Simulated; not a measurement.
# A failed many-body run on Al2Se3 (alpha (ferroelectric) quintuple layer)

What is wrong with this input for Al2Se3 (alpha (ferroelectric) quintuple layer)?

Program: an electronic-structure code. Level of theory: G0W0 on PBE, plane waves, PAW; PAW set soft_1. Results are calculated unless marked as measured.

### Step 1. Set-up

The cell holds 5 atoms: 3 Se and 2 Al. Its edges and angles: a = 3.790 Å, b = 3.790 Å, c = 35.700 Å, α = 90.0°, β = 90.0°, γ = 120.0°. Vacuum lies along c.

The structure was relaxed with PBE. The runs that relaxed it are not among those shown. The Coulomb interaction is cut off across the vacuum.

### Step 2. First try

input.yaml reads:

```yaml
crystal:
  lattice:
    - [3.7897032775, 0.0, 0.0]
    - [-1.8948516388, 3.2819793111, 0.0]
    - [0.0, 0.0, 35.7]
  atoms:
    - { symbol: Se, position: [0.0, 0.0, 0.587686756] }
    - { symbol: Al, position: [0.3333333333, 0.6666666667, 0.5559933346] }
    - { symbol: Se, position: [0.3333333333, 0.6666666667, 0.490792555] }
    - { symbol: Al, position: [0.6666666667, 0.3333333333, 0.4464901811] }
    - { symbol: Se, position: [0.0, 0.0, 0.412313244] }
  periodic: [true, true, false]
kpoints:
  mp_grid: { grid: [3, 3, 1] }
hamiltonian:
  xc: pbe
  pseudopotentials: { kind: paw, paw: { folder: soft_1 } }
scf:
  occupations: { method: fixed }
gw:
  n_empty_bands: 2
  ecut_chi: 80
  qp_bands: [v2, c2]
  qp_kpoints: band_edges
  screening: { model: contour_deformation }
```

Command:

```bash
$ dft run input.yaml --threads 4 --pin off --max-ram 17510MiB --backend cpu --events-out ev --progress --plain --runs-dir out
```

Numbers of over 12 decimals in the logs are rounded to 6 here.

What it wrote:

```text
Engine: dft, aarch64-unknown-linux-gnu
Pseudopotentials: kind: paw
Pseudopotential: Se, paw, valence charge 16, recommended cutoff 420 eV (normal), soft_1/Se.paw
Pseudopotential: Al, paw, valence charge 3, recommended cutoff 420 eV (normal), soft_1/Al.paw
Functional definition: PBE
  parameter kappa = 0.804
  parameter beta = 0.066725
  exchange = pbe_x(kappa = kappa, mu = beta*pi^2/3)
  correlation = pbe_c(beta = beta)
Crystal: 5 atoms, lattice volume = 444.027 Å³
Basis set: ecut = 420 eV, 8687 PW (Γ)
Bands: 33, of which v1, the nominal top of the filled ones, is band 27 counted from 1 (26 counted from 0)
Symmetry: 6 space group operations
Space group: P3m1 (ITA 156), of the structure as read, at distance tolerance 7.6e-5 Å
k-points: 3 of 9 (time reversal used)
Non-local potential: Se, projectors of the file, l = 0: 2, l = 1: 2, l = 2: 3, l = 3: 1
Non-local potential: Al, projectors of the file, l = 0: 2, l = 1: 2, l = 2: 1
PAW form: soft (Blöchl's): semilocal exchange-correlation on the pseudo side does not see the compensation charge
PAW one-centre angular grid: Se, 590 points (default); XC on 64 Gauss nodes
PAW one-centre angular grid: Al, 110 points (default); XC on 64 Gauss nodes
Initial density: superposition of atomic densities (neutral atoms: chi_scale 0, normalization atom)
Initial wavefunctions: pseudopotential atomic-orbital guess
Functional: x = pbe(κ = 0.804, μ = 0.219515), c = pbe(β = 0.066725)
SCF iter   1: F=—  HF=-17486.564192 eV  |F-HF|=—  |Δ(HF+E_count)|=         —  Δρ=1.82e-2  dr2=2.98e0  ethr=3.10e-3  ⟨swp⟩=7.0  Hψ=413  notcnv=0  defer=10
preconditioner: auto → Resta (q_TF=auto, 1.920 Å⁻¹)  ε∞=1.8  [insulator: Δε(μ)=2.889 eV  Ē_g=9.954 eV  n_scr=26 (ndim 8)  ℏωp=8.6 eV  f_vac=0.715  ε∞_Penn≈1.8  vacuum switching on, ρ_ref=7.2e-3 e/Å³]
SCF iter   2: F=—  HF=-17486.231927 eV  |F-HF|=—  |Δ(HF+E_count)|=   3.32e-1  Δρ=9.98e-3  dr2=3.89e0  ethr=3.10e-3  ⟨swp⟩=5.0  Hψ=215  notcnv=0  defer=11
SCF iter   3: F=—  HF=-17486.134912 eV  |F-HF|=—  |Δ(HF+E_count)|=   9.70e-2  Δρ=7.67e-3  dr2=1.87e0  ethr=3.10e-3  ⟨swp⟩=4.0  Hψ=171  notcnv=0  defer=12
SCF iter   4: F=—  HF=-17485.959878 eV  |F-HF|=—  |Δ(HF+E_count)|=   1.75e-1  Δρ=4.26e-3  dr2=4.91e-1  ethr=3.10e-3  ⟨swp⟩=2.3  Hψ=143  notcnv=0  defer=12
SCF iter   5: F=—  HF=-17485.900224 eV  |F-HF|=—  |Δ(HF+E_count)|=   5.97e-2  Δρ=1.03e-3  dr2=1.59e-2  ethr=9.10e-4  ⟨swp⟩=3.3  Hψ=147  notcnv=0  defer=12
SCF iter   6: F=—  HF=-17485.898530 eV  |F-HF|=—  |Δ(HF+E_count)|=   1.69e-3  Δρ=2.47e-4  dr2=6.37e-4  ethr=2.95e-5  ⟨swp⟩=3.7  Hψ=160  notcnv=0  defer=12
SCF iter   7: F=—  HF=-17485.898556 eV  |F-HF|=—  |Δ(HF+E_count)|=   2.63e-5  Δρ=1.09e-4  dr2=6.32e-5  ethr=1.18e-6  ⟨swp⟩=3.0  Hψ=154  notcnv=0  defer=12
SCF iter   8: F=—  HF=-17485.898583 eV  |F-HF|=—  |Δ(HF+E_count)|=   2.70e-5  Δρ=4.98e-5  dr2=1.64e-5  ethr=1.17e-7  ⟨swp⟩=3.0  Hψ=153  notcnv=0  defer=12
SCF iter   9: F=—  HF=-17485.898590 eV  |F-HF|=—  |Δ(HF+E_count)|=   7.21e-6  Δρ=1.53e-5  dr2=1.59e-6  ethr=3.04e-8  ⟨swp⟩=2.7  Hψ=136  notcnv=0  defer=12
SCF iter  10: F=—  HF=-17485.898591 eV  |F-HF|=—  |Δ(HF+E_count)|=   1.22e-6  Δρ=3.81e-6  dr2=1.21e-7  ethr=2.94e-9  ⟨swp⟩=3.0  Hψ=147  notcnv=0  defer=12
SCF iter  11: F=-17485.898591 eV  HF=-17485.898591 eV  |F-HF|=1.30e-9  |Δ(HF+E_count)|=   8.55e-8  Δρ=1.09e-6  dr2=1.39e-8  ethr=1.85e-10  ⟨swp⟩=16.7  Hψ=552  notcnv=0
SCF 1 converged in 11 iterations: F = -17485.898591 eV  dr2 = 1.39e-8
[...]
NSCF: frozen V_eff on 3 k-points
G₀W₀ screening: q 1/3
[... further progress lines ...]
NSCF: frozen V_eff on 1 k-points
SCF converged after 11 iterations
Free energy (F): -17485.898591 eV
Harris-Foulkes:  -17485.898591 eV  (|F-HF|=1.30e-9)
Internal energy: -17485.898591 eV  (E = F + TS)
E sigma→0 (E₀):  -17485.898591 eV
Fermi energy:    -5.615779 eV
--- Per-component energies (eV) ---
  E_band       = -1829.737912
  E_kinetic    = 380.690419
  E_local      = -135917.771822  (includes V_loc(G=0)·N_el)
  E_nonlocal   = -1045.298804
  E_hartree    = 67827.094011
  E_xc         = -331.823617
  E_vxc        = -330.966551  (∫ρ·V_xc dr)
  E_paw        = -7328.317854  (= ΣΔE_a)
  E_vpaw       = -570.578250  (= ΣTr[D̂ρ^β])
  E_aug_tail   = -0.001101  (compensation charges beyond the density's cutoff)
  E_ewald      = 58929.530177
  E_smearing   = -0.000000  (= −TS)
  E_closure    = 0.000000  (closes the sum)
  Σ components = -17485.898591   (vs F -17485.898591, Δ=0.00e0)
--- Band table (eV) ---
  k-point 0: bands = [... 23 lower, -5.9690, -5.9690, -5.6158, -5.6158, -3.8217, -2.5367 (-2.5367°), -1.5957 (-1.5959°), -1.2559, ... 2 higher]
  k-point 1: bands = [... 23 lower, -7.5931, -7.2090, -6.3335, -5.7956, -3.5492, -2.8994, -2.2144, -0.8395 (-0.8395°), ... 2 higher]
  k-point 2: bands = [... 23 lower, -8.2177, -8.0594, -7.4361, -5.8743, -3.3151, -2.3091, -0.8120, -0.6842, ... 2 higher]
  ° read free of the cell's end (the report's vacuum.weakly_bound_levels)
--- G₀W₀: contour deformation, 6 samples at zero and on the imaginary axis and 1 off it, 9 q-points, 2 empty bands' worth ---
  eigenvalues of the whole cell's RPA ε∞ on this k-mesh (on a slab, of 1 + 4πα/V) = 1.1663, 2.6425, 2.6425; static W/v taken at q = 0 is 0.523587
  gw.qp_kpoints: band_edges: 3 of 3 stored k-points solved, in 1 pass; an edge of the gap read off the rows below is read off those points alone
  `?` marks the rows in doubt; gw_qp.tsv's column doubts and the gw_qp event give each row's grounds
    ik  band        ε_KS         Σx   Σc(E_QP)       V_xc       Z   E_QP_lin       E_QP  E_QP is
     0    26     -5.6158   -17.7623     2.4798   -15.0033  0.7548    -5.8983    -5.8950  root
     0    27     -5.6158   -17.7623     2.4798   -15.0033  0.7548    -5.8983    -5.8950  root
     0    28     -3.8217    -8.5153    -1.9969   -12.6833  0.7932    -1.5493    -1.6506  root ?
     0    29     -2.5367    -8.0018    -1.9612   -12.4021  0.8100     0.0312    -0.0976  root ?
     1    26     -6.3335   -16.3460     2.4136   -13.7494  0.7228    -6.5184    -6.5165  root
     1    27     -5.7956   -17.4166     2.3978   -14.7537  0.7586    -6.0637    -6.0607  root
     1    28     -3.5492    -6.7679    -2.0018   -10.9106  0.7972    -1.3170    -1.4082  root
     1    29     -2.8994    -7.4201    -1.9364   -11.6381  0.8067    -0.4977    -0.6178  root ?
     2    26     -7.4361   -16.5808     2.5486   -13.8340  0.6787    -7.6356    -7.6344  root
     2    27     -5.8743   -16.7282     2.3864   -14.1368  0.7415    -6.0814    -6.0793  root
     2    28     -3.3151    -6.5383    -1.7699   -10.4011  0.8113    -1.1353    -1.2222  root
     2    29     -2.3091    -8.2817    -1.8226   -12.5060  0.8131     0.2253     0.0927  root ?
```

It took 7.2 s on 4 threads of Arm Neoverse V1, shared host; peak memory 0.58 GiB; 26 s of CPU time.

**Diagnosis.**

The run ended normally, though the input holds a fault or crude settings.

The fault: two empty bands. The screening and the self-energy are sums over empty states, and two bands hold almost none of them; where the cut also splits a degenerate level, the program refuses for that.

It printed a gap of 4.24 eV, which is an artefact of the settings.

### Step 3. A better input

Now the one-shot GW correction: screening in the RPA, then the self-energy of the levels asked for. This step takes PAW set soft_1 files.

input.yaml: that of step 2 with these lines changed.

```diff
@@ -20,4 +20,4 @@
 gw:
-  n_empty_bands: 2
-  ecut_chi: 80
+  n_empty_bands: 245
+  ecut_chi: 39.0
   qp_bands: [v2, c2]
```

What it wrote:

```text
[...]
Crystal: 5 atoms, lattice volume = 444.027 Å³
Basis set: ecut = 420 eV, 8687 PW (Γ)
Bands: 33, of which v1, the nominal top of the filled ones, is band 27 counted from 1 (26 counted from 0)
Symmetry: 6 space group operations
[...]
k-points: 3 of 9 (time reversal used)
[...]
SCF iter   1: F=—  HF=-17486.564192 eV  |F-HF|=—  |Δ(HF+E_count)|=         —  Δρ=1.82e-2  dr2=2.98e0  ethr=3.10e-3  ⟨swp⟩=7.0  Hψ=413  notcnv=0  defer=10
[...]
SCF iter  11: F=-17485.898591 eV  HF=-17485.898591 eV  |F-HF|=1.30e-9  |Δ(HF+E_count)|=   8.55e-8  Δρ=1.09e-6  dr2=1.39e-8  ethr=1.85e-10  ⟨swp⟩=16.7  Hψ=552  notcnv=0
SCF 1 converged in 11 iterations: F = -17485.898591 eV  dr2 = 1.39e-8
[...]
NSCF: frozen V_eff on 3 k-points
G₀W₀ screening: q 1/3
[... further progress lines ...]
[...]
SCF converged after 11 iterations
Free energy (F): -17485.898591 eV
[...]
0    26     -5.6158   -17.7623     2.4660   -15.0033  0.7477    -5.9108    -5.9088  root
     0    27     -5.6158   -17.7623     2.4660   -15.0033  0.7477    -5.9108    -5.9088  root
     0    28     -3.8217    -8.5153    -3.4805   -12.6833  0.7707    -3.1232    -3.1343  root
     0    29     -2.5367    -8.0018    -3.6974   -12.4021  0.7678    -1.8221    -1.8338  root
     1    26     -6.3335   -16.3460     2.3046   -13.7494  0.7350    -6.6280    -6.6254  root
     1    27     -5.7956   -17.4166     2.3890   -14.7537  0.7491    -6.0713    -6.0695  root
     1    28     -3.5492    -6.7679    -3.5835   -10.9106  0.7678    -2.9828    -2.9900  root
     1    29     -2.8994    -7.4201    -3.5788   -11.6381  0.7667    -2.2504    -2.2602  root
     2    26     -7.4361   -16.5808     2.4411   -13.8340  0.7211    -7.7377    -7.7419  root
     2    27     -5.8743   -16.7282     2.3065   -14.1368  0.7422    -6.1614    -6.1593  root
     2    28     -3.3151    -6.5383    -3.4166   -10.4011  0.7702    -2.8648    -2.8690  root
     2    29     -2.3091    -8.2817    -3.5141   -12.5060  0.7644    -1.5860    -1.5989  root
[key lines of the parts left out:]
Fermi energy:    -5.615779 eV
```

Wall time 32 s (4 threads); peak memory 2 GiB; 2 min of CPU time.

Numbers from this step:

```yaml
bands_summed: 272
plane_waves_in_the_screening_matrix: 211
q_points_in_the_mesh: 9
g0w0_gap_on_the_mesh: 2.774 eV
k_of_the_valence_top: 0, 0, 0
k_of_the_conduction_bottom: 0, 0, 0
starting_gap_on_the_mesh: 1.794 eV
z_at_the_valence_top: 0.7477
z_at_the_conduction_bottom: 0.7707
least_direct_g0w0_gap_on_the_computed_points: 2.774 eV
```

The gap on the mesh goes from 1.79 eV to 2.77 eV, a correction of +0.98 eV. Between the two edge states, bare exchange in place of the xc potential would open the gap by 6.93 eV, and correlation takes back 5.95 eV.

### Step 4. Results

```
first try  : converged after 7.2 s
better run : G0W0 gap on the mesh 2.77 eV (3×3×1 mesh, 245 empty bands, screening to 39 eV, PAW set soft_1 files)
```

**Reading.** The second run differs in: empty bands and screening cutoff (eV). Bands and cutoff are finite, so the gap is not at the basis limit. The miss can reach some tenths of an eV and take either sign; the mesh is an error of its own. Mesh or cutoff lie under what a gap needs, so these runs test behaviour and cost; their gaps are not to be quoted. The mesh in the plane is coarse for a sheet; gap and any exciton binding can still move on denser ones. The many-body steps are scalar-relativistic: spin-orbit coupling is not in them.

[Paths, hosts, dates, memory and timing lines, banners, echoed tables and standing remarks are left out of the program output.]

[Logs are printed without paths, hosts, clocks, repeated set-up lines and the standing remarks that a program may print on its own settings, such as how far it seeks lower states.]

[Runs of the session that timed out or met a known fault of the program may be left out.]

[Cells called generated may have been cut or substituted from an entry of the Crystallography Open Database or the Materials Project.]

[Hosts, paths, dates, database ids (printed as entryN), source tags and the programs' standing remarks are cut or masked in the printed files.]
